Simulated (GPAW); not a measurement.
## 1T-CrTe2 monolayer: simulated STM images

Wanted: filled- and empty-state images of 1T-CrTe2 monolayer, with its work function.

Method: GPAW, PAW setups; layer in a repeated cell with vacuum, relaxation of atoms and in-plane cell, in the first sound run; inputs show where later runs differ, in GPAW 26.7.0.

**1. Set-up**

The cell holds 3 atoms: 2 Te and 1 Cr. Its edges and angles: a = 3.690 Å, b = 3.690 Å, c = 19.155 Å, α = 90.0°, β = 90.0°, γ = 120.0°. Vacuum lies along c.

**2. Relaxation**

Forces are removed first; all later runs use this geometry.

File run.py:

```python
import json
import numpy as np
from ase import Atoms
from ase.filters import FrechetCellFilter
from ase.optimize import BFGS
from gpaw import GPAW, PW

slab = Atoms(
    ['Te', 'Cr', 'Te'],
    positions=[
        [1.84500, 1.06521, 8.00000],
        [0.00000, 0.00000, 9.57769],
        [-0.00000, 2.13042, 11.15538]],
    cell=[[3.69, 0.0, 0.0], [-1.845, 3.19563, 0.0], [0.0, 0.0, 19.1554]],
    pbc=[True, True, True],
    magmoms=[0.0, 3.0, 0.0])

slab.calc = GPAW(mode=PW(600), xc='PBE', kpts={'size': (9, 9, 1), 'gamma': True},
                 occupations={'name': 'fermi-dirac', 'width': 0.05}, nbands='160%',
                 convergence={'density': 1e-05}, maxiter=200,
                 symmetry={'tolerance': 1e-3}, txt='slab.txt')
result = {}
# The in-plane cell is free; stress needs a cell that repeats along all three vectors
path = []
opt = BFGS(FrechetCellFilter(slab, mask=[1, 1, 0, 0, 0, 1]), maxstep=0.2)
opt.attach(lambda: path.append((slab.get_potential_energy(), slab.positions.tolist(), slab.get_forces().tolist())))
result['relaxed'] = bool(opt.run(fmax=0.02, steps=45))
result['path'] = path
result['cell'] = slab.cell.tolist()
print('in-plane lattice', slab.cell.cellpar().round(4)[[0, 1, 5]])
energy = slab.get_potential_energy()
fermi = slab.calc.get_fermi_level()
v = slab.calc.get_electrostatic_potential().mean((0, 1)) - fermi
n = slab.calc.get_pseudo_density().mean((0, 1))
L = slab.cell[2, 2]
z = np.arange(len(v)) * L / len(v)
low, high = slab.positions[:, 2].min(), slab.positions[:, 2].max()
below, above = np.interp([low - 5.8, high + 5.8], z, v)
slopes = [np.interp(x, z, np.gradient(v, z)) for x in (low - 5.8, high + 5.8)]
eps = np.array([[slab.calc.get_eigenvalues(k, s) for k in range(len(slab.calc.get_ibz_k_points()))]
                for s in range(slab.calc.get_number_of_spins())]) - fermi
top, bottom = eps[eps < 0].max(), eps[eps > 0].min()
dipole = slab.get_dipole_moment()[2]
print(f'energy {energy:.4f} eV, Fermi level {fermi:.4f} eV, dipole {dipole:.5f} e A')
print(f'potential 5.8 A off the faces, from the Fermi level: lower {below:.4f} eV, upper {above:.4f} eV')
print(f'slope of the potential there: lower {slopes[0]:.5f}, upper {slopes[1]:.5f} eV/A')
print(f'nearest levels on the mesh: {top:.4f} and {bottom:.4f} eV')
print('magnetic moment', round(slab.get_magnetic_moment(), 3))
result.update(energy=energy, fermi=fermi, dipole=dipole, below=below, above=above, slopes=slopes, edges=[top, bottom],
              z=z.tolist(), v=v.tolist(), n=n.tolist(), positions=slab.positions.tolist(),
              forces=slab.get_forces(apply_constraint=False).tolist(), moments=slab.get_magnetic_moments().tolist())
json.dump(result, open('result.json', 'w'))
```

Launch:

```bash
$ OMP_NUM_THREADS=1 OPENBLAS_NUM_THREADS=1 python run.py
```

What it wrote:

```text
Step          Energy          fmax
BFGS:    0      -16.328866        0.622834
BFGS:    1      -16.342616        0.524697
BFGS:    2      -16.373797        0.110238
BFGS:    3      -16.374710        0.121781
BFGS:    4      -16.376048        0.143813
BFGS:    5      -16.377914        0.138163
BFGS:    6      -16.379522        0.084482
BFGS:    7      -16.380025        0.029454
BFGS:    8      -16.380105        0.005086
in-plane lattice [  3.6796   3.6796 120.    ]
energy -16.3723 eV, Fermi level -1.1875 eV, dipole -0.00065 e A
potential 5.8 A off the faces, from the Fermi level: lower 5.1331 eV, upper 5.1338 eV
slope of the potential there: lower -0.00012, upper -0.00024 eV/A
nearest levels on the mesh: -0.0029 and 0.0549 eV
magnetic moment 2.514
```

It took 8.6 min on 1 thread of Arm Neoverse V2, shared host; peak memory 0.46 GiB.

This step gave:

```
dipole along the normal                    : -6.45e-4 e·Å
levels nearest the Fermi level on the mesh : -0.002862, 0.05490 eV from the Fermi level
site moments                               : -0.1262, 2.612, -0.1262 μB
sum of the site moments                    : 2.360 μB
```

The electrostatic potential energy of an electron (without an applied field's), less the Fermi level, planar mean by z:

z (Å), electrostatic potential energy of an electron (without an applied field's), less the Fermi level, planar mean (eV) and a bar from the least value:
```
      0.0        5.1 ##############################
      0.5        5.1 ##############################
      1.0        5.1 ##############################
      1.5        5.1 ##############################
      2.0        5.1 ##############################
      2.5        5.1 ##############################
      3.0        5.1 ##############################
      3.5        5.1 ##############################
      4.0        5.1 ##############################
      4.5        5.1 ##############################
      5.0        5.1 ##############################
      5.5        5.1 ##############################
      6.0        4.8 ##############################
      6.5        3.9 ############################
      7.0        0.4 ########################
      7.5      -10.4 ##########
      8.0      -18.1 
      8.5       -7.0 ##############
      9.0       -4.0 ##################
      9.5       -9.5 ###########
     10.0       -5.5 ################
     10.5       -4.5 #################
     11.0      -15.4 ####
     11.5      -14.7 ####
     12.0       -2.0 #####################
     12.5        3.3 ############################
     13.0        4.7 #############################
     13.5        5.0 ##############################
     14.0        5.1 ##############################
     14.5        5.1 ##############################
     15.0        5.1 ##############################
     15.5        5.1 ##############################
     16.0        5.1 ##############################
     16.5        5.1 ##############################
     17.0        5.1 ##############################
     17.5        5.1 ##############################
     18.0        5.1 ##############################
     18.5        5.1 ##############################
     19.0        5.1 ##############################
```

The pseudo valence density, planar mean oscillates, so the rows of the table below give means over windows of 1.11 Å about each position, cut where the curve ends. Its maxima inside the range that stand out by 2 % of the span (Å: e/Å³): 7.4: 0.275, 8.6: 0.335, 9.6: 0.437, 10.6: 0.335, 11.8: 0.275. Its minima: 7.9: 0.100, 8.9: 0.303, 10.3: 0.303, 11.3: 0.100.

Pseudo valence density, planar mean against z; means over each step:

| z (Å) | pseudo valence density, planar mean (e/Å³) |
| --- | --- |
| 2.77 | 2.6e-6 |
| 3.88 | 5.3e-5 |
| 4.99 | 0.00118 |
| 6.10 | 0.0251 |
| 7.21 | 0.192 |
| 8.32 | 0.250 |
| 9.43 | 0.366 |
| 10.54 | 0.297 |
| 11.65 | 0.196 |
| 12.76 | 0.0534 |
| 13.87 | 0.00258 |
| 14.98 | 1.2e-4 |
| 16.09 | 5.5e-6 |

Site moment by atom:

| atom | site moment (μB) |
| --- | --- |
| Te1 | -0.13 |
| Cr2 | 2.61 |
| Te3 | -0.13 |

The relaxation lowered the energy of the cell by 0.0525 eV (energies extrapolated to zero smearing; the optimiser's log prints free energies). The largest force left on a free atom is 0.0051 eV/Å.

**3. The slab's potential**

The work function is the vacuum plateau of the electrostatic potential less the Fermi level; a dipole layer lets the two faces have plateaus of their own.

This step: GPAW, PAW setups; slab in vacuum (GPAW 26.7.0).

The cell differs from the one that the last finished run ended in (c 19.155 → 19.337 Å).

File run.py:

```python
import json
import numpy as np
from ase import Atoms
from ase.dft.stm import STM
from gpaw import GPAW, PW

slab = Atoms(
    ['Te', 'Cr', 'Te'],
    positions=[
        [1.83982, 1.06222, 8.00000],
        [-0.00000, -0.00000, 9.66854],
        [-0.00000, 2.12444, 11.33708]],
    cell=[[3.67964, 0.0, 0.0], [-1.83982, 3.18666, 0.0], [0.0, 0.0, 19.3371]],
    pbc=[True, True, False],
    magmoms=[0.0, 3.0, 0.0])

slab.calc = GPAW(mode=PW(400), xc='PBE', kpts={'size': (9, 9, 1), 'gamma': True},
                 occupations={'name': 'fermi-dirac', 'width': 0.05}, nbands='160%',
                 convergence={'density': 1e-05}, maxiter=200,
                 poissonsolver={'dipolelayer': 'xy'},
                 symmetry={'tolerance': 1e-3}, txt='slab.txt')
result = {}
energy = slab.get_potential_energy()
fermi = slab.calc.get_fermi_level()
v = slab.calc.get_electrostatic_potential().mean((0, 1)) - fermi
n = slab.calc.get_pseudo_density().mean((0, 1))
L = slab.cell[2, 2]
z = np.arange(len(v)) * L / len(v)
low, high = slab.positions[:, 2].min(), slab.positions[:, 2].max()
below, above = np.interp([low - 5.8, high + 5.8], z, v)
slopes = [np.interp(x, z, np.gradient(v, z)) for x in (low - 5.8, high + 5.8)]
eps = np.array([[slab.calc.get_eigenvalues(k, s) for k in range(len(slab.calc.get_ibz_k_points()))]
                for s in range(slab.calc.get_number_of_spins())]) - fermi
top, bottom = eps[eps < 0].max(), eps[eps > 0].min()
dipole = slab.get_dipole_moment()[2]
print(f'energy {energy:.4f} eV, Fermi level {fermi:.4f} eV, dipole {dipole:.5f} e A')
print(f'potential 5.8 A off the faces, from the Fermi level: lower {below:.4f} eV, upper {above:.4f} eV')
print(f'slope of the potential there: lower {slopes[0]:.5f}, upper {slopes[1]:.5f} eV/A')
print(f'nearest levels on the mesh: {top:.4f} and {bottom:.4f} eV')
print('magnetic moment', round(slab.get_magnetic_moment(), 3))
result.update(energy=energy, fermi=fermi, dipole=dipole, below=below, above=above, slopes=slopes, edges=[top, bottom],
              z=z.tolist(), v=v.tolist(), n=n.tolist(), positions=slab.positions.tolist(),
              forces=slab.get_forces(apply_constraint=False).tolist(), moments=slab.get_magnetic_moments().tolist())

# Images need the states of the whole zone, up to time reversal
slab.calc = slab.calc.fixed_density(symmetry={'point_group': False}, txt='states.txt', nbands='220%',
                                    convergence={'bands': 'CBM+0.8'})
stm = STM(slab)
result['stm'] = []
for bias in [-0.5, 0.5]:
    height = high + 4.0
    current = stm.get_averaged_current(bias, height)
    x, y, h = stm.scan(bias, current)
    i, f = divmod(height / L * stm.ldos.shape[2], 1)
    I = abs((1 - f) * stm.ldos[:, :, int(i)] + f * stm.ldos[:, :, int(i) + 1])
    print(f'bias {bias} V: mean current at 4.0 A {current:.4e}, corrugation {np.ptp(h):.4f} A')
    result['stm'].append(dict(bias=bias, current=current, h=(h - high).tolist(), I=I.tolist()))
json.dump(result, open('result.json', 'w'))
```

What it wrote:

```text
energy -16.3165 eV, Fermi level -1.2229 eV, dipole -0.00066 e A
potential 5.8 A off the faces, from the Fermi level: lower 5.1306 eV, upper 5.1340 eV
slope of the potential there: lower 0.00006, upper -0.00006 eV/A
nearest levels on the mesh: -0.0025 and 0.0553 eV
magnetic moment 2.513
bias -0.5 V: mean current at 4.0 A 3.1719e-06, corrugation 0.2296 A
bias 0.5 V: mean current at 4.0 A 2.8719e-06, corrugation 0.0522 A
```

Elapsed: 2.9 min, on 1 thread; peak memory 0.42 GiB.

Numbers from this step:

- dipole along the normal: -6.56e-4 e·Å
- levels nearest the Fermi level on the mesh: -0.002506, 0.05528 eV from the Fermi level
- upper work function: 5.134 eV
- lower work function: 5.131 eV
- site moments: -0.1262, 2.610, -0.1262 μB
- corrugation -0.5: 0.2296 Å
- corrugation 0.5: 0.05219 Å
- sum of the site moments: 2.358 μB

The electrostatic potential energy of an electron (without an applied field's), less the Fermi level, planar mean by z:

| z (Å) | electrostatic potential energy of an electron (without an applied field's), less the Fermi level, planar mean (eV) |
| --- | --- |
| 0.0 | 5.13 |
| 0.5 | 5.13 |
| 1.0 | 5.13 |
| 1.5 | 5.13 |
| 2.0 | 5.13 |
| 2.5 | 5.13 |
| 3.0 | 5.13 |
| 3.5 | 5.13 |
| 4.0 | 5.13 |
| 4.5 | 5.13 |
| 5.0 | 5.12 |
| 5.5 | 5.07 |
| 6.0 | 4.90 |
| 6.5 | 4.18 |
| 7.0 | 1.40 |
| 7.5 | -7.79 |
| 8.0 | -18.4 |
| 8.5 | -8.92 |
| 9.0 | -3.54 |
| 9.5 | -8.74 |
| 10.0 | -6.74 |
| 10.5 | -3.80 |
| 11.0 | -13.1 |
| 11.5 | -16.9 |
| 12.0 | -3.77 |
| 12.5 | 2.73 |
| 13.0 | 4.54 |
| 13.5 | 4.99 |
| 14.0 | 5.10 |
| 14.5 | 5.13 |
| 15.0 | 5.13 |
| 15.5 | 5.13 |
| 16.0 | 5.13 |
| 16.5 | 5.13 |
| 17.0 | 5.13 |
| 17.5 | 5.13 |
| 18.0 | 5.13 |
| 18.5 | 5.13 |
| 19.0 | 5.13 |

The pseudo valence density, planar mean oscillates, so the rows of the table below give means over windows of 1.07 Å about each position, cut where the curve ends. Its maxima inside the range that stand out by 2 % of the span (Å: e/Å³): 7.5: 0.276, 8.6: 0.337, 9.7: 0.437, 10.7: 0.337, 11.8: 0.276. Its minima: 7.9: 0.101, 9.0: 0.302, 10.3: 0.302, 11.4: 0.101.

Table of pseudo valence density, planar mean by z; means over each step:

| z (Å) | pseudo valence density, planar mean (e/Å³) |
| --- | --- |
| 3.74 | 2.8e-5 |
| 4.81 | 5.4e-4 |
| 5.88 | 0.0107 |
| 6.95 | 0.141 |
| 8.02 | 0.210 |
| 9.09 | 0.340 |
| 10.16 | 0.346 |
| 11.23 | 0.216 |
| 12.30 | 0.156 |
| 13.37 | 0.0135 |
| 14.44 | 6.8e-4 |
| 15.51 | 3.5e-5 |

Tip height over the top atom over a1 and a2. Sample bias -0.5 V, constant current at the mean current 4.0 Å over the top atom.

Values in Å, 12 rows by 16 columns, each cell a mean:
```
3.88 3.90 3.93 3.97 4.00 4.03 4.05 4.06 4.06 4.04 4.02 3.99 3.96 3.92 3.89 3.88
3.91 3.94 3.98 4.01 4.03 4.06 4.07 4.08 4.07 4.05 4.02 3.99 3.96 3.92 3.90 3.89
3.95 3.99 4.02 4.05 4.07 4.09 4.09 4.09 4.07 4.05 4.02 3.99 3.95 3.93 3.92 3.92
3.99 4.03 4.05 4.07 4.09 4.10 4.10 4.09 4.07 4.05 4.02 3.99 3.96 3.95 3.95 3.96
4.03 4.05 4.07 4.08 4.09 4.09 4.09 4.08 4.06 4.03 4.01 3.99 3.98 3.98 3.98 4.00
4.04 4.06 4.07 4.08 4.08 4.08 4.07 4.06 4.04 4.02 4.01 3.99 3.99 3.99 4.00 4.01
4.03 4.04 4.04 4.05 4.05 4.04 4.04 4.03 4.01 4.01 4.00 4.00 4.00 4.00 4.01 4.02
4.01 4.01 4.01 4.01 4.01 4.01 4.01 4.00 4.00 4.00 4.00 4.00 4.00 4.00 4.00 4.00
3.96 3.97 3.97 3.96 3.96 3.97 3.98 3.99 3.99 4.00 4.00 4.00 3.99 3.98 3.98 3.96
3.92 3.92 3.92 3.92 3.93 3.95 3.97 3.99 4.00 4.00 4.00 3.99 3.98 3.96 3.94 3.93
3.88 3.88 3.89 3.90 3.93 3.95 3.98 4.00 4.01 4.01 4.01 3.99 3.96 3.94 3.91 3.89
3.87 3.88 3.89 3.92 3.95 3.98 4.01 4.02 4.03 4.02 4.01 3.99 3.95 3.92 3.90 3.88
```
Columns: a1 from 0 to 0.944; rows upwards: a2 from 0 to 0.944.

Local density of states summed over the bias window over a1 and a2. Sample bias -0.5 V, constant height 4.0 Å over the top atom.

Ten even steps from '_' (2.35 × 1e-6 arbitrary) to '@' (4.22 × 1e-6 arbitrary):
```
____..::--==++********++==--::..____
__..::--==++**######**++==--::..____
..::--==++**##%%%%##**++==--::..____
::--==++##%%%%%%%%%%##++==--::......
--==++**%%%%@@@@%%%%**++==--::....::
==++**##%%@@@@@@%%##**++==--::::::--
++**##%%%%@@@@%%%%##**++==--------==
++**##%%%%%%%%%%##**++====------====
++**####%%%%####**++++============++
++******##******++++==============++
++++++++++++++++====================
====================================
------------------============------
::::::::::::::----==========----::::
............::----========----::....
________....::--==========--::....__
________..::--====++++====--::..____
______..::--==++++++++++==--::..____
```
Columns: a1 from 0 to 0.944; rows upwards: a2 from 0 to 0.944.

Tip height over the top atom over a1 and a2. Sample bias 0.5 V, constant current at the mean current 4.0 Å over the top atom.

Ten even steps from '0' (3.968 Å) to '9' (4.020 Å):
```
122355579975553221
222565589855652221
135777799777753100
356788999887653101
555789999875554224
655799999755655455
778999999877765567
899999999988776778
898788789877888877
875787578767888767
755775578777777778
656765677887678877
555555567887788765
332334556887886554
122112457877875421
222002567767765200
111014578778754101
012135678887653121
```
Columns: a1 from 0 to 0.944; rows upwards: a2 from 0 to 0.944.

Local density of states summed over the bias window over a1 and a2. Sample bias 0.5 V, constant height 4.0 Å over the top atom.

Ten even steps from '0' (2.67 × 1e-6 arbitrary) to '9' (2.99 × 1e-6 arbitrary):
```
122355579975553221
222465589855642221
234787799778743200
356888999888653101
555789999875554224
655799999755654445
778999999877765567
899999999988777778
898788789877888877
875787578767888767
755885578777777778
656765677887678877
554455567887788765
332334457887887544
222212457877875421
222002467767764200
111014578778754101
012235678887653221
```
Columns: a1 from 0 to 0.944; rows upwards: a2 from 0 to 0.944.

The potential is flat to 5.5e-5 eV/Å where it is read, so the vacuum is wide enough.

**4. A changed run**

One more run, with changed settings.

Changes to run.py since step 3:

```diff
@@ -3,3 +3,2 @@
 from ase import Atoms
-from ase.dft.stm import STM
 from gpaw import GPAW, PW
@@ -13,3 +12,3 @@
     cell=[[3.67964, 0.0, 0.0], [-1.83982, 3.18666, 0.0], [0.0, 0.0, 19.3371]],
-    pbc=[True, True, False],
+    pbc=[True, True, True],
     magmoms=[0.0, 3.0, 0.0])
@@ -18,3 +17,3 @@
                  occupations={'name': 'fermi-dirac', 'width': 0.05}, nbands='160%',
-                 convergence={'density': 1e-05}, maxiter=200,
+                 convergence={'density': 1e-05}, maxiter=75,
                  poissonsolver={'dipolelayer': 'xy'},
@@ -43,16 +42,2 @@
               forces=slab.get_forces(apply_constraint=False).tolist(), moments=slab.get_magnetic_moments().tolist())
-
-# Images need the states of the whole zone, up to time reversal
-slab.calc = slab.calc.fixed_density(symmetry={'point_group': False}, txt='states.txt', nbands='220%',
-                                    convergence={'bands': 'CBM+0.8'})
-stm = STM(slab)
-result['stm'] = []
-for bias in [-0.5, 0.5]:
-    height = high + 4.0
-    current = stm.get_averaged_current(bias, height)
-    x, y, h = stm.scan(bias, current)
-    i, f = divmod(height / L * stm.ldos.shape[2], 1)
-    I = abs((1 - f) * stm.ldos[:, :, int(i)] + f * stm.ldos[:, :, int(i) + 1])
-    print(f'bias {bias} V: mean current at 4.0 A {current:.4e}, corrugation {np.ptp(h):.4f} A')
-    result['stm'].append(dict(bias=bias, current=current, h=(h - high).tolist(), I=I.tolist()))
 json.dump(result, open('result.json', 'w'))
```

What it wrote:

```text
AssertionError
```

The job ended after 0.75 s (1 thread; peak memory 0.14 GiB).

The program refused the input before any cycle.

The fault put into the input: a dipole layer in a cell that repeats along the normal (pbc_z = true).

**5. Results**

```yaml
work_function_both_faces: 5.13 eV
dipole_along_the_normal: -6.6e-4 e Å, near the numerical noise
corrugation_at_minus_0p5_v: 0.230 Å
corrugation_at_0p5_v: 0.0522 Å
```

In words: The corrugation at constant current is largest at -0.5 V, where the tip height varies by 0.23 Å over the cell. Negative sample bias images filled states, positive bias empty ones. The images are of Tersoff-Hamann type: an s-wave tip, no tip-sample forces, heights closer than in a microscope. The small printed dipole stands for a step of 10 meV from the lower to the upper face, and the probes find 3.4 meV; values this small are near the numerical noise of both. One magnetic start was tried; another order may lie lower. The layer's cell and atoms come from the relaxation; spin-orbit coupling and temperature are left out.

[Logs are printed without paths, hosts, clocks, repeated set-up lines and the standing remarks that a program may print on its own settings, such as how far it seeks lower states.]

[Hosts, paths, dates, database ids (printed as entryN), source tags and the programs' standing remarks are cut or masked in the printed files.]
